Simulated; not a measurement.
# Simulated STM of Co(0001)-(√3×√3)R30°-Te, hcp site, part 4 of 4

Wanted: filled- and empty-state images of Co(0001)-(√3×√3)R30°-Te, hcp site.

Plane-wave DFT, PBE-D3(BJ), built-in PAW (the session's first sound run).

So far. Step 2 (Relaxing the slab): The work function of the upper face is 4.49 eV. Step 3 (Band densities for the images): Over the biases and setpoints the corrugation runs from 0.12 to 0.55 Å.

## (5) Varying the input: scf.n_extra_bands = 16 (continued)

Level of this step: plane-wave DFT, PBE-D3(BJ), built-in PAW; Tersoff-Hamann images.

Tip height over the top atom over a1 and a2. Constant current at the density 6.749e-05 e/Å^3, sample bias -0.4 V.

Values in Å, 12 rows by 16 columns, each cell a mean:
```
3.01 2.96 2.91 2.90 2.92 2.96 3.02 3.07 3.12 3.15 3.16 3.17 3.16 3.14 3.11 3.07
3.03 2.97 2.92 2.88 2.88 2.91 2.97 3.02 3.07 3.11 3.13 3.15 3.15 3.14 3.11 3.08
3.02 2.97 2.92 2.88 2.85 2.86 2.90 2.95 3.00 3.05 3.08 3.10 3.11 3.11 3.09 3.06
3.00 2.96 2.92 2.87 2.84 2.83 2.85 2.89 2.93 2.98 3.01 3.04 3.06 3.06 3.05 3.03
2.96 2.94 2.91 2.88 2.86 2.84 2.84 2.85 2.88 2.91 2.94 2.96 2.98 2.99 2.99 2.98
2.92 2.91 2.90 2.89 2.89 2.88 2.88 2.88 2.89 2.89 2.90 2.91 2.92 2.92 2.92 2.92
2.86 2.87 2.89 2.91 2.93 2.94 2.95 2.95 2.95 2.94 2.92 2.91 2.89 2.88 2.86 2.86
2.83 2.85 2.88 2.92 2.96 2.99 3.01 3.02 3.02 3.01 2.99 2.96 2.93 2.89 2.86 2.83
2.84 2.85 2.88 2.93 2.98 3.02 3.05 3.07 3.08 3.08 3.06 3.04 3.00 2.95 2.90 2.86
2.87 2.86 2.88 2.93 2.98 3.03 3.08 3.11 3.12 3.13 3.12 3.10 3.07 3.02 2.97 2.92
2.93 2.89 2.89 2.92 2.97 3.03 3.08 3.12 3.14 3.16 3.16 3.15 3.12 3.09 3.04 2.98
2.97 2.93 2.90 2.91 2.95 3.01 3.06 3.11 3.14 3.16 3.17 3.17 3.15 3.12 3.08 3.03
```
Columns: a1 from 0 to 0.967; rows upwards: a2 from 0 to 0.967.

Tip height over the top atom over a1 and a2. Constant current at the density 7.666e-05 e/Å^3, sample bias -0.4 V, tip polarisation 0.4 along the up spin.

Values in Å, 12 rows by 16 columns, each cell a mean:
```
3.01 2.96 2.92 2.91 2.93 2.97 3.02 3.07 3.11 3.13 3.15 3.15 3.14 3.13 3.10 3.06
3.03 2.98 2.93 2.90 2.90 2.92 2.97 3.02 3.07 3.10 3.12 3.13 3.13 3.12 3.10 3.07
3.02 2.98 2.93 2.89 2.87 2.88 2.91 2.96 3.00 3.04 3.07 3.09 3.10 3.10 3.08 3.06
3.01 2.97 2.93 2.89 2.86 2.85 2.86 2.90 2.94 2.98 3.01 3.04 3.05 3.06 3.05 3.03
2.97 2.95 2.92 2.90 2.87 2.86 2.86 2.87 2.89 2.92 2.95 2.97 2.98 2.99 2.99 2.99
2.93 2.92 2.91 2.91 2.90 2.90 2.89 2.90 2.90 2.91 2.91 2.92 2.93 2.93 2.93 2.93
2.88 2.89 2.90 2.92 2.93 2.95 2.95 2.96 2.95 2.95 2.94 2.92 2.90 2.89 2.88 2.87
2.85 2.87 2.90 2.93 2.96 2.99 3.01 3.02 3.02 3.01 2.99 2.97 2.94 2.90 2.87 2.85
2.85 2.86 2.89 2.94 2.98 3.02 3.05 3.07 3.08 3.07 3.06 3.04 3.00 2.96 2.92 2.88
2.89 2.88 2.90 2.94 2.99 3.03 3.07 3.10 3.11 3.12 3.11 3.09 3.06 3.02 2.98 2.93
2.94 2.91 2.90 2.93 2.98 3.03 3.07 3.11 3.13 3.14 3.14 3.13 3.11 3.08 3.04 2.99
2.98 2.93 2.91 2.92 2.96 3.01 3.06 3.10 3.13 3.15 3.15 3.15 3.14 3.11 3.08 3.03
```
Columns: a1 from 0 to 0.967; rows upwards: a2 from 0 to 0.967.

Tip height over the top atom over a1 and a2. Constant current at the density 7.288e-05 e/Å^3, sample bias +0.4 V.

Ten even steps from '0' (2.69 Å) to '9' (3.25 Å), each cell a mean:
```
654322223445677899999999998876
654322222345567889999999998877
654432111234556778899999998877
655432111123345677888899888877
655432110012234566778888888777
654432100000123445667777777776
554332110000012234556666776666
544332110000001223344555666655
443322111000001112233444444444
333222211111111111222233333333
222222222222222222222222222222
111122222333333333322221111111
001112233344444444433222111000
000112234445555555544432211000
000112334556666666665544321100
000012344566677777776655433210
100112345567778888887766554321
211112345567788888888877665432
221112344567788999999888776543
332112234567788999999998877654
433222234566788999999999887765
543222233456778899999999988776
```
Columns: a1 from 0 to 0.967; rows upwards: a2 from 0 to 0.967.

Tip height over the top atom over a1 and a2. Constant current at the density 8.507e-05 e/Å^3, sample bias +0.4 V, tip polarisation 0.4 along the up spin.

Ten even steps from '0' (2.70 Å) to '9' (3.23 Å), each cell a mean:
```
654322223455678899999999998876
654332222345667889999999998877
655432111234556788899999998877
655432111123445677888999988877
655432110012234566778888888877
655432110001123455667777777776
554432110000012334556666777666
544332110000001223345556666655
443322111000001112233444455544
333222211111111112222333333333
222222222222222222222222222222
111122223333333333322222111111
001112233344444444433322111000
000112334455555555554433211000
000112344556666666665544322100
000112344566777777776665433210
100112345567778888887776554321
211112345567788889988887665432
321112345567788999999988776543
432222334567788999999998877654
433222234566788999999999887765
543222233456778999999999988776
```
Columns: a1 from 0 to 0.967; rows upwards: a2 from 0 to 0.967.

```
                                                   quantity  this run  earlier run  difference
                             work function, upper face (eV)     4.492        4.492     -3.7e-5
                             work function, lower face (eV)     4.972        4.972      7.8e-5
                              dipole along the normal (e·Å)   0.04341      0.04340      1.0e-5
                                          total moment (μB)     19.42        19.42     -9.8e-7
                             decay constant at -0.4 V (Å⁻¹)     1.184        1.184      1.1e-7
               corrugation at -0.4 V, setpoint from 3 Å (Å)    0.3479       0.3479      2.1e-7
corrugation at -0.4 V, setpoint from 3 Å, polarised tip (Å)    0.3107       0.3107      2.2e-7
                             decay constant at +0.4 V (Å⁻¹)     1.143        1.143      1.6e-6
               corrugation at +0.4 V, setpoint from 3 Å (Å)    0.5540       0.5540      3.9e-7
```

Nothing in the table moves by 0.01 in its unit (for the dipole 0.5 % and 5e-5 e·Å).

## (6) Summary of results

```
work function                                                          : 4.49 eV
filled states, sample bias -0.05 V, setpoint the mean density at 3 Å   : corrugation 0.48 Å, highest over Te
filled states, sample bias -0.05 V, setpoint the mean density at 4.5 Å : corrugation 0.17 Å, highest over Te
filled states, sample bias -0.4 V, setpoint the mean density at 3 Å    : corrugation 0.35 Å, highest over Te
filled states, sample bias -0.4 V, setpoint the mean density at 4.5 Å  : corrugation 0.13 Å, highest over Te
filled states, sample bias -1.2 V, setpoint the mean density at 3 Å    : corrugation 0.42 Å, highest over Te
filled states, sample bias -1.2 V, setpoint the mean density at 4.5 Å  : corrugation 0.16 Å, highest over Te
empty states, sample bias +0.05 V, setpoint the mean density at 3 Å    : corrugation 0.39 Å, highest over Te
empty states, sample bias +0.05 V, setpoint the mean density at 4.5 Å  : corrugation 0.12 Å, highest over Te
empty states, sample bias +0.4 V, setpoint the mean density at 3 Å     : corrugation 0.55 Å, highest over Te
empty states, sample bias +0.4 V, setpoint the mean density at 4.5 Å   : corrugation 0.21 Å, highest over Te
empty states, sample bias +1.2 V, setpoint the mean density at 3 Å     : corrugation 0.39 Å, highest over Te
empty states, sample bias +1.2 V, setpoint the mean density at 4.5 Å   : corrugation 0.13 Å, highest over Te
```

The bright spots lie over Te in the filled states and over Te in the empty states, with corrugations from 0.12 to 0.55 Å. Between 3 and 5 Å the density falls as exp(−2κz) with κ from 1.09 to 1.22 Å⁻¹, so the current drops by a factor of 8.8 to 11 per ångström. A spin-polarised tip changes the corrugation; over all biases run the largest change is from 0.39 to 0.45 Å. Windows of 0.1 eV or less hold few states of the mesh, so their images are sensitive to sampling. The Tersoff-Hamann model takes an s-wave tip and leaves out forces between tip and sample. The in-plane cell was held at the value typed in, not relaxed. The magnetic order is the one reached from the typed start; other orders were not compared. Spin-orbit coupling is left out, which matters for the bands of elements this heavy.

Measured cost of this study's runs, whether or not they are used above (PBE-D3(BJ), spin-polarised, Co12Te, 13 atoms, cutoff 420 eV), all on 8 threads of Intel Xeon Platinum 8175M at 2.50GHz (Skylake/Cascade Lake), shared host:

| run | k-mesh | wall time |
| --- | --- | --- |
| relaxation of atoms | 7×7×1 | 94 s |
| SCF and DOS | 18×18×1 | 3.1 min |
| SCF (altered settings) | 4×4×1 | 20 s |
| SCF (altered settings) | 18×18×1 | 3 min |

[Logs are printed without paths, hosts, clocks, repeated set-up lines and the standing remarks that a program may print on its own settings, such as how far it seeks lower states.]

[Hosts, paths, dates, database ids (printed as entryN), source tags and the programs' standing remarks are cut or masked in the printed files.]
